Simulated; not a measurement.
## λ, α²F and ρ(T) of ordered AlRh

How good a conductor is ordered AlRh when only phonons scatter, and how much computing does the answer need?

Calculated with an electronic-structure code; DFT LDA, scalar-relativistic, plane waves, PAW, in the first sound run; inputs show where later runs differ.

This is a report of a sequence of runs, with most program output left out.

The structure was built from a prototype and need not be the compound's stable phase.

### 1. Set-up

Symmetry: P4/mmm, No. 123, tetragonal system. The conventional cell has a = 2.778 Å, b = 2.778 Å, c = 3.929 Å, α = 90.00°, β = 90.00°, γ = 90.00°. Nearest to Al lie 4 Al at 2.78 Å and 8 Rh at 2.78 Å. Nearest to Rh lie 4 Rh at 2.78 Å and 8 Al at 2.78 Å. Farther neighbours are not listed.

As a file:

```cif
data_structure
_symmetry_space_group_name_H-M 'P 1'
_symmetry_Int_Tables_number 1
_cell_length_a 2.7782
_cell_length_b 2.7782
_cell_length_c 3.9290
_cell_angle_alpha 90.000
_cell_angle_beta 90.000
_cell_angle_gamma 90.000
_cell_volume 30.33
loop_
_atom_site_label
_atom_site_type_symbol
_atom_site_fract_x
_atom_site_fract_y
_atom_site_fract_z
_atom_site_occupancy
Al1 Al 0.00000 0.00000 0.00000 1
Rh2 Rh 0.50000 0.50000 0.50000 1
```

### 2. Rough relaxation

The start is far from rest, so a relaxation with loose thresholds does the first part.

Input file input.yaml:

```yaml
crystal:
  lattice:
    - [2.7782, 0.0, 0.0]
    - [0.0, 2.7782, 0.0]
    - [0.0, 0.0, 3.929]
  atoms:
    - { symbol: Al, position: [0.0, 0.0, 0.0] }
    - { symbol: Rh, position: [0.5, 0.5, 0.5] }
kpoints:
  mp_grid: { grid: [8, 8, 6] }
hamiltonian:
  xc: lda
scf:
  occupations: { method: gaussian, width: 0.1 }
output:
  forces: true
  stress: true
  eigenvalues: true
relax:
  adjacent_minimum: "off"
  f_tol: 0.05
  max_steps: 80
  cell: { stress_tol: 0.5 }
```

On the command line:

```bash
> dft run input.yaml --threads 4 --pin off --max-ram 8192MiB --backend cpu --events-out ev --progress --plain --runs-dir out
```

It took 3.9 s on 4 threads of Arm Neoverse V2, shared host; peak memory 0.3 GiB; 13 s of CPU time.

The steps of the relaxation:

```csv
step,energy less that of the first step (eV),largest force component (eV/Å),pressure (GPa),volume (Å³)
1,0.0000,0.0000,-20.66,30.33
2,-0.3528,0.0000,-11.48,28.12
3,-0.5829,0.0000,-4.48,26.81
4,-0.7710,0.0000,-0.52,26.06
5,-0.9092,0.0000,0.20,25.75
6,-0.9414,0.0000,1.53,25.51
7,-0.9481,0.0000,0.57,25.58
8,-0.9497,0.0000,-0.66,25.72
9,-0.9503,0.0000,0.03,25.64
10*,-0.9517,0.0000,0.13,25.64
```

Relaxation steps marked * repeat the geometry before them on a plane-wave basis chosen anew for their cell, so energy and pressure can jump there.

The run keeps the 16 symmetry operations that it works with, so distortions that break them were not tested.

```csv
cell as run,before,after,change
a (Å),2.778,2.948,+6.1 %
b (Å),2.778,2.948,+6.1 %
c (Å),3.929,2.951,-24.9 %
volume (Å³/atom),15.16,12.82,-15.5 %
```

Final coordinates:

```cif
data_structure
_symmetry_space_group_name_H-M 'P 1'
_symmetry_Int_Tables_number 1
_cell_length_a 2.9475
_cell_length_b 2.9475
_cell_length_c 2.9509
_cell_angle_alpha 90.000
_cell_angle_beta 90.000
_cell_angle_gamma 90.000
_cell_volume 25.64
loop_
_atom_site_label
_atom_site_type_symbol
_atom_site_fract_x
_atom_site_fract_y
_atom_site_fract_z
_atom_site_occupancy
Al1 Al 0.00000 0.00000 0.00000 1
Rh2 Rh 0.50000 0.50000 0.50000 1
```

Numbers from this step:

| Quantity | Value |
| --- | --- |
| pressure | 0.1343 GPa |
| volume per atom | 12.82 Å³ |
| metallic on mesh | yes |
| gap on the k-mesh | 0 eV |

The largest force is now zero by symmetry and the largest stress component 0.23 GPa.

### 3. Relaxing cell and atoms

Lattice constant and positions set the bands and the force constants, so the cell is relaxed first.

Input file input.yaml:

```yaml
crystal:
  lattice:
    - [2.947540929, 0.0, 0.0]
    - [0.0, 2.947540929, 0.0]
    - [0.0, 0.0, 2.9509032082]
  atoms:
    - { symbol: Al, position: [0.0, 0.0, 0.0] }
    - { symbol: Rh, position: [0.5, 0.5, 0.5] }
kpoints:
  mp_grid: { grid: [10, 10, 10] }
hamiltonian:
  xc: lda
scf:
  occupations: { method: gaussian, width: 0.1 }
output:
  forces: true
  stress: true
  eigenvalues: true
  write_density: true
  write_potential: true
  elf: true
  volumetric_format: npy
relax:
  adjacent_minimum: "off"
  f_tol: 0.005
  max_steps: 80
  cell: { stress_tol: 0.05 }
```

The job ended after 2.4 s (4 threads; peak memory 0.34 GiB).

Little changed from the start: no atom moved by 0.005 Å and no cell edge by 0.1 %.

Numbers from this step:

| Quantity | Value |
| --- | --- |
| pressure | -3.18e-4 GPa |

Electrostatic potential energy in the ac plane at fractional y = 0.000, with atoms of Al within 0.2 Å of it. With pseudopotentials it is smooth inside the atoms' cores, unlike the true potential.

Ten even steps from '_' (-2 eV) to '@' (18 eV):
```
##**--__..++%%@@@@%%++..__--**
==--____--**%%@@@@%%**--____--
______::++%%@@@@@@@@%%++::____
....--++##%%@@@@@@@@%%##++--..
++++**%%%%@@@@@@@@@@@@%%%%**++
%%%%%%@@@@@@@@@@@@@@@@@@@@%%%%
@@@@@@@@@@@@@@@@@@@@@@@@@@@@@@
@@@@@@@@@@@@@@@@@@@@@@@@@@@@@@
%%%%%%@@@@@@@@@@@@@@@@@@@@%%%%
++++**%%%%@@@@@@@@@@@@%%%%**++
....--++##%%@@@@@@@@%%##++--..
______::++%%@@@@@@@@%%++::____
==--____--**%%@@@@%%**--____--
##**--__..++%%@@@@%%++..__--**
%%##==__..++%%@@@@%%++..__==##
```
Columns run along a (2.9 Å; values clipped at the 3rd and 97th percentile), rows up along c (2.9 Å). Atoms in or near the plane, at fractional coordinates: Al at (0.00, 0.00).

Valence density in the ac plane at fractional y = 0.000, with atoms of Al within 0.2 Å of it. It is the smooth field of the valence electrons, not physical close to the nuclei.

Ten even steps from '_' (0.06 e/Å³) to '@' (0.29 e/Å³):
```
____..--**##********##**--..__
__..::++######****######++::..
::--++##%%%%########%%%%##++--
++**##%%%%%%%%%%%%%%%%%%%%##**
**####%%%%%%%%%%%%%%%%%%%%####
****####%%%%@@@@@@@@%%%%####**
******##%%%%@@@@@@@@%%%%##****
******##%%%%@@@@@@@@%%%%##****
****####%%%%@@@@@@@@%%%%####**
**####%%%%%%%%%%%%%%%%%%%%####
++**##%%%%%%%%%%%%%%%%%%%%##**
::--++##%%%%########%%%%##++--
__..::++######****######++::..
____..--**##********##**--..__
______::++************++::____
```
Columns run along a (2.9 Å), rows up along c (2.9 Å). Atoms in or near the plane, at fractional coordinates: Al at (0.00, 0.00).

ELF in the ac plane at fractional y = 0.000, with atoms of Al within 0.2 Å of it. It is the smooth field of the valence electrons, not physical close to the nuclei.

Values, 15 rows by 15 columns:
```
0.08 0.04 0.01 0.09 0.29 0.41 0.42 0.40 0.40 0.42 0.41 0.29 0.09 0.01 0.04
0.01 0.01 0.05 0.21 0.40 0.45 0.43 0.40 0.40 0.43 0.45 0.40 0.21 0.05 0.01
0.06 0.09 0.21 0.38 0.47 0.46 0.42 0.39 0.39 0.42 0.46 0.47 0.38 0.21 0.09
0.25 0.29 0.40 0.47 0.48 0.44 0.40 0.37 0.37 0.40 0.44 0.48 0.47 0.40 0.29
0.39 0.41 0.45 0.46 0.44 0.41 0.37 0.35 0.35 0.37 0.41 0.44 0.46 0.45 0.41
0.41 0.42 0.43 0.42 0.40 0.37 0.35 0.34 0.34 0.35 0.37 0.40 0.42 0.43 0.42
0.40 0.40 0.40 0.39 0.37 0.35 0.34 0.32 0.32 0.34 0.35 0.37 0.39 0.40 0.40
0.40 0.40 0.40 0.39 0.37 0.35 0.34 0.32 0.32 0.34 0.35 0.37 0.39 0.40 0.40
0.41 0.42 0.43 0.42 0.40 0.37 0.35 0.34 0.34 0.35 0.37 0.40 0.42 0.43 0.42
0.39 0.41 0.45 0.46 0.44 0.41 0.37 0.35 0.35 0.37 0.41 0.44 0.46 0.45 0.41
0.25 0.29 0.40 0.47 0.48 0.44 0.40 0.37 0.37 0.40 0.44 0.48 0.47 0.40 0.29
0.06 0.09 0.21 0.38 0.47 0.46 0.42 0.39 0.39 0.42 0.46 0.47 0.38 0.21 0.09
0.01 0.01 0.05 0.21 0.40 0.45 0.43 0.40 0.40 0.43 0.45 0.40 0.21 0.05 0.01
0.08 0.04 0.01 0.09 0.29 0.41 0.42 0.40 0.40 0.42 0.41 0.29 0.09 0.01 0.04
0.12 0.08 0.01 0.06 0.25 0.39 0.41 0.40 0.40 0.41 0.39 0.25 0.06 0.01 0.08
```
Columns run along a (2.9 Å), rows up along c (2.9 Å). Atoms in or near the plane, at fractional coordinates: Al at (0.00, 0.00).

The largest force is now zero by symmetry and the largest stress component 0.0013 GPa.

### 4. Relaxing tightly for phonons

No force is left; the cell is relaxed once more with another smearing and tight thresholds.

Input file input.yaml:

```yaml
crystal:
  lattice:
    - [2.9484849837, 0.0, 0.0]
    - [0.0, 2.9484849837, 0.0]
    - [0.0, 0.0, 2.9485057479]
  atoms:
    - { symbol: Al, position: [0.0, 0.0, 0.0] }
    - { symbol: Rh, position: [0.5, 0.5, 0.5] }
kpoints:
  mp_grid: { grid: [10, 10, 10] }
hamiltonian:
  xc: lda
scf:
  occupations: { method: methfessel_paxton, width: 0.2 }
output:
  forces: true
  stress: true
  eigenvalues: true
relax:
  adjacent_minimum: "off"
  f_tol: 0.001
  max_steps: 60
  cell: { stress_tol: 0.01 }
```

Elapsed: 1.6 s, on 4 threads; peak memory 0.34 GiB.

Little changed from the start: no atom moved by 0.005 Å and no cell edge by 0.1 %.

Numbers from this step:

| Property | Result |
| --- | --- |
| pressure | 0.003972 GPa |
| volume per atom | 12.81 Å³ |

The largest force is now zero by symmetry and the largest stress component 0.0042 GPa, small enough for phonons.

### 5. Phonons: q 2×2×2, k 6×6×6

Before any scattering is computed, the phonons show whether the structure is a minimum.

Input file input.yaml:

```yaml
crystal:
  lattice:
    - [2.9483225585, 0.0, 0.0]
    - [0.0, 2.9483225585, 0.0]
    - [0.0, 0.0, 2.9483170858]
  atoms:
    - { symbol: Al, position: [0.0, 0.0, 0.0] }
    - { symbol: Rh, position: [0.5, 0.5, 0.5] }
kpoints:
  mp_grid: { grid: [6, 6, 6] }
hamiltonian:
  xc: lda
scf:
  occupations: { method: methfessel_paxton, width: 0.2 }
output:
  eigenvalues: true
phonons:
  method: dfpt
  qmesh: [2, 2, 2]
  temperatures: { t_max: 1000, t_step: 50 }
  qpath:
    path:
      - [[0.0, 0.0, 0.0], [0.0, 0.50000031, 0.0], [0.50000031, 0.50000031, 0.0], [0.0, 0.0, 0.0], [0.50000031, 0.50000031, 0.49999938], [0.0, 0.50000031, 0.0]]
      - [[0.50000031, 0.50000031, 0.49999938], [0.50000031, 0.50000031, 0.0]]
    npoints: 10
```

Wall time 4.7 s (4 threads); peak memory 0.39 GiB.

This step gave:

* zero point energy: 0.08951 eV/cell
* share of imaginary modes in the plain interpolation between solved wavevectors: 0
* highest frequency, solved or plainly interpolated: 396.9 cm⁻¹
* Debye temperature (second moment): 475 K

Solved on the 2×2×2 mesh alone; all other wavevectors are interpolated. Phonon branches along the path, in cm⁻¹:

```csv
point,branch 1,branch 2,branch 3,branch 4,branch 5,branch 6
Γ,0,0,0,295,295,295
halfway,97,97,165,291,291,347
X,140,140,225,285,285,397
halfway,148,164,191,275,324,370
M,155,170,170,264,349,349
halfway,123,136,184,284,320,344
Γ,0,0,0,295,295,295
halfway,156,156,174,317,326,326
R,196,196,196,339,339,339
halfway,158,180,185,304,323,356
X,140,140,225,285,285,397
jump to R,196,196,196,339,339,339
halfway,177,184,184,304,344,344
M,155,170,170,264,349,349
```

Lowest modes at the softest wavevector of the mesh. Modes at q = (0.500, 0.000, 0.000), with each element's share of the kinetic energy:

```csv
mode,frequency (cm⁻¹),Al %,Rh %
1,140.4,0,100
2,140.4,0,100
3,225.0,0,100
4,285.3,100,0
5,285.3,100,0
6,396.9,100,0
```

Displacements in mode 2 (140.4 cm⁻¹), the largest set to 1, in the home cell:
```
Al1  0.00  0.00  0.00
Rh2  0.00 -0.14  1.00
```

Displacements in mode 6 (396.9 cm⁻¹), the largest set to 1, in the home cell:
```
Al1 1.00 0.00 0.00
Rh2 0.00 0.00 0.00
```

Among the solved wavevectors the lowest mode, translations apart, is 140 cm⁻¹, so these are real on this k mesh.

### 6. Electron–phonon run: q 2×2×2, k 6×6×6, scattering 8×8×8

A first run on coarse meshes.

input.yaml: that of step 5 with these lines changed.

```diff
@@ -25 +25,5 @@
     npoints: 10
+  electrical_resistivity:
+    mesh: [8, 8, 8]
+    temperatures: [20.0, 50.0, 77.0, 100.0, 150.0, 200.0, 300.0, 400.0, 600.0, 800.0]
+  electron_occupations: "off"
```

Run time: 9.8 s. Hardware: 4 threads; peak memory 0.46 GiB; 33 s of CPU time.

Numbers from this step:

```yaml
resistivity_at_300_k: 7.33 μΩ cm
coupling_constant_lambda: 0.1088
density_of_states_at_the_fermi_level: 0.2235 states/eV a spin and cell
log_mean_phonon_energy_omega_log: 21.58 meV
transport_coupling_constant_lambda_tr: 0.1118, 0.1118, 0.1118 (xx, yy, zz)
drude_plasma_energy: 3.972, 3.972, 3.972 eV (xx, yy, zz)
resistivity_times_mean_free_path: 21.01, 21.01, 21.01 × 10⁻¹⁶ Ω m² (xx, yy, zz)
second_moment_phonon_energy_omega: 24.8 meV, from the broadened α²F curve
coupling_lambda_by_branch: 0.0523, 0.0178, 0.0191, 0.00394, 0.00552, 0.0101 (branches by rank of frequency)
```

The Eliashberg function α²F has structure finer than the step of the table below, so its rows give means over 2 meV, whole bins alone (the curve runs from 0.192 to 49.0 meV). Peaks (meV: height): α²F 19.4: 0.191, 22.9: 0.143, 37.5: 0.0451; α²F tr 19.4: 0.128, 22.9: 0.152, 39.8: 0.0449, 44.4: 0.065.

The Eliashberg function α²F by phonon energy; means over each step:

```csv
phonon energy (meV),α²F,α²F tr
2,0,0
4,6.3e-5,1.9e-5
6,3.7e-4,1.7e-4
8,0.00165,7.8e-4
10,0.00427,0.00211
12,0.00880,0.00510
14,0.0147,0.0118
16,0.0234,0.0278
18,0.0838,0.0931
20,0.151,0.119
22,0.0977,0.0942
24,0.0391,0.0536
26,0.00238,0.00638
28,7.5e-5,2.9e-4
30,0,0
32,4.4e-5,4.7e-5
34,0.00551,0.00710
36,0.0264,0.0309
38,0.0336,0.0339
40,0.0255,0.0313
42,0.0320,0.0341
44,0.0402,0.0561
46,0.0267,0.0550
48,0.0108,0.0329
```

Resistivity, by row:

```csv
T (K),ρ_xx (μΩ cm),ρ_yy,ρ_zz,"ρ by Ziman's lowest order, mean","ρ by relaxation times, mean",within 2 % of the coarser mesh
20,0.001285,0.001285,0.001285,0.002785,0.002239,no
50,0.1442,0.1442,0.1442,0.2682,0.1593,no
77,0.6186,0.6186,0.6186,0.9219,0.6137,no
100,1.206,1.206,1.206,1.624,1.153,no
150,2.709,2.709,2.709,3.303,2.538,no
200,4.28,4.28,4.28,5.023,3.992,no
300,7.33,7.33,7.33,8.495,6.82,no
400,10.27,10.27,10.27,12.23,9.544,no
600,15.98,15.98,15.98,21.25,14.82,no
800,21.5,21.5,21.5,32.15,19.88,no
```

By its own test the run is not converged in the mesh. λ = 0.109 and 7.33 μΩ cm at 300 K. The run's own test puts 40 % between its two finest meshes on the component of the resistivity at 300 K that moves most, so it is not converged. By the run's own test λ moves by 102 % between its two finest scattering meshes.

### 7. Electron–phonon run: q 2×2×2, k 8×8×8, scattering 12×12×12

The next rung changes the k mesh of the density and its response; the scattering mesh, which samples the Fermi surface.

input.yaml: that of step 6 with these lines changed.

```diff
@@ -9,3 +9,3 @@
 kpoints:
-  mp_grid: { grid: [6, 6, 6] }
+  mp_grid: { grid: [8, 8, 8] }
 hamiltonian:
@@ -26,4 +26,3 @@
   electrical_resistivity:
-    mesh: [8, 8, 8]
+    mesh: [12, 12, 12]
     temperatures: [20.0, 50.0, 77.0, 100.0, 150.0, 200.0, 300.0, 400.0, 600.0, 800.0]
-  electron_occupations: "off"
```

Elapsed: 18 s, on 4 threads; peak memory 0.49 GiB.

This step gave:

* zero point energy: 0.08925 eV/cell
* highest frequency, solved or plainly interpolated: 392.6 cm⁻¹
* Debye temperature (second moment): 473 K
* resistivity at 300 K: 5.82 μΩ cm
* coupling constant λ: 0.1166
* density of states at the Fermi level: 0.2267 states/eV a spin and cell
* log mean phonon energy ħω_log: 21.32 meV
* transport coupling constant λ_tr: 0.1138, 0.1138, 0.1138 (xx, yy, zz)
* Drude plasma energy: 4.448, 4.448, 4.448 eV (xx, yy, zz)
* resistivity times mean free path: 18.64, 18.64, 18.64 × 10⁻¹⁶ Ω m² (xx, yy, zz)
* coupling λ by branch: 0.0566, 0.019, 0.0196, 0.00422, 0.00579, 0.0114 (branches by rank of frequency)

By its own test the run is not converged in the mesh. λ = 0.117 and 5.82 μΩ cm at 300 K, against 0.109 and 7.33 in the run with q 2×2×2, k 6×6×6, scattering 8×8×8 (+7.2 % and -20.6 %). The run's own test puts 76 % between its two finest meshes on the component of the resistivity at 300 K that moves most, more than that change. By the run's own test λ moves by 15 % between its two finest scattering meshes.

### 8. Resistivity: finite displacements, step 0.005 Å

Finite displacements in a supercell are the other road to force constants and couplings; here with the base functional.

input.yaml, the sections that differ from step 7:

```yaml
kpoints:
  mp_grid: { grid: [6, 6, 6] }
phonons:
  method: fd
  supercell: [2, 2, 2]
  temperatures: { t_max: 1000, t_step: 50 }
  qpath:
    path:
      - [[0.0, 0.0, 0.0], [0.0, 0.50000031, 0.0], [0.50000031, 0.50000031, 0.0], [0.0, 0.0, 0.0], [0.50000031, 0.50000031, 0.49999938], [0.0, 0.50000031, 0.0]]
      - [[0.50000031, 0.50000031, 0.49999938], [0.50000031, 0.50000031, 0.0]]
    npoints: 10
  electrical_resistivity:
    mesh: [8, 8, 8]
    temperatures: [20.0, 50.0, 77.0, 100.0, 150.0, 200.0, 300.0, 400.0, 600.0, 800.0]
  electron_occupations: "off"
  amplitude: 0.005
# crystal, hamiltonian, scf, output: as in step 7
```

It took 10 s on 4 threads; peak memory 0.72 GiB.

This step gave:

- zero point energy: 0.08951 eV/cell
- highest frequency, solved or plainly interpolated: 396.9 cm⁻¹
- Debye temperature (second moment): 475 K
- resistivity at 300 K: 7.33 μΩ cm
- coupling constant λ: 0.1089
- density of states at the Fermi level: 0.2235 states/eV a spin and cell
- log mean phonon energy ħω_log: 21.58 meV
- transport coupling constant λ_tr: 0.1118, 0.1118, 0.1118 (xx, yy, zz)
- Drude plasma energy: 3.972, 3.972, 3.972 eV (xx, yy, zz)
- resistivity times mean free path: 21.01, 21.01, 21.01 × 10⁻¹⁶ Ω m² (xx, yy, zz)
- coupling λ by branch: 0.0524, 0.0178, 0.0191, 0.00394, 0.00552, 0.0102 (branches by rank of frequency)

Phonon-limited, linearised Boltzmann equation on a 8x8x8 mesh. Resistivity, along x against temperature:

```csv
temperature (K),"resistivity, along x (μΩ cm)"
20,0.00129
50,0.144
77,0.619
100,1.21
150,2.71
200,4.28
300,7.33
400,10.3
600,16.0
800,21.5
```

By its own test the run is not converged in the mesh. λ = 0.109 and 7.33 μΩ cm at 300 K, against 0.109 and 7.33 in the run with q 2×2×2, k 6×6×6, scattering 8×8×8 (+0.1 % and +0.0 %). By the run's own test λ moves by 102 % between its two finest scattering meshes.

### 9. Electron–phonon run: JTH PAW files

Another set of potentials is tried, at its own relaxed cell, which can differ from that of the runs before.

This step: DFT LDA, scalar-relativistic, plane waves, JTH PAW.

input.yaml: that of step 8 with these lines changed.

```diff
@@ -12,2 +12,3 @@
   xc: lda
+  pseudopotentials: { kind: paw, source: jth }
 scf:
@@ -17,4 +18,4 @@
 phonons:
-  method: fd
-  supercell: [2, 2, 2]
+  method: dfpt
+  qmesh: [2, 2, 2]
   temperatures: { t_max: 1000, t_step: 50 }
@@ -29,2 +30 @@
   electron_occupations: "off"
-  amplitude: 0.005
```

Run time: 67 s. Hardware: 4 threads; peak memory 1.8 GiB; 4.2 min of CPU time.

Numbers from this step:

```yaml
zero_point_energy: 0.08965 eV/cell
debye_temperature_second_moment: 476 K
resistivity_at_300_k: 7.326 μΩ cm
coupling_constant_lambda: 0.1095
log_mean_phonon_energy_omega_log: 21.6 meV
transport_coupling_constant_lambda_tr: 0.1122, 0.1122, 0.1122 (xx, yy, zz)
drude_plasma_energy: 3.97, 3.97, 3.97 eV (xx, yy, zz)
resistivity_times_mean_free_path: 21.03, 21.03, 21.03 × 10⁻¹⁶ Ω m² (xx, yy, zz)
coupling_lambda_by_branch: 0.0528, 0.0179, 0.0193, 0.00395, 0.00552, 0.0101 (branches by rank of frequency)
```

Phonon-limited, linearised Boltzmann equation on a 8x8x8 mesh. The resistivity, along x by temperature:

```csv
temperature (K),"resistivity, along x (μΩ cm)"
20,0.00131
50,0.143
77,0.615
100,1.2
150,2.70
200,4.27
300,7.33
400,10.3
600,16.0
800,21.5
```

By its own test the run is not converged in the mesh. λ = 0.110 and 7.33 μΩ cm at 300 K, against 0.109 and 7.33 in the run with q 2×2×2, k 6×6×6, scattering 8×8×8 (+0.6 % and -0.1 %). By the run's own test λ moves by 102 % between its two finest scattering meshes.

(Continued in part 2 of 2.)

[Logs are printed without paths, hosts, clocks, repeated set-up lines and the standing remarks that a program may print on its own settings, such as how far it seeks lower states.]

[Hosts, paths, dates, database ids (printed as entryN), source tags and the programs' standing remarks are cut or masked in the printed files.]
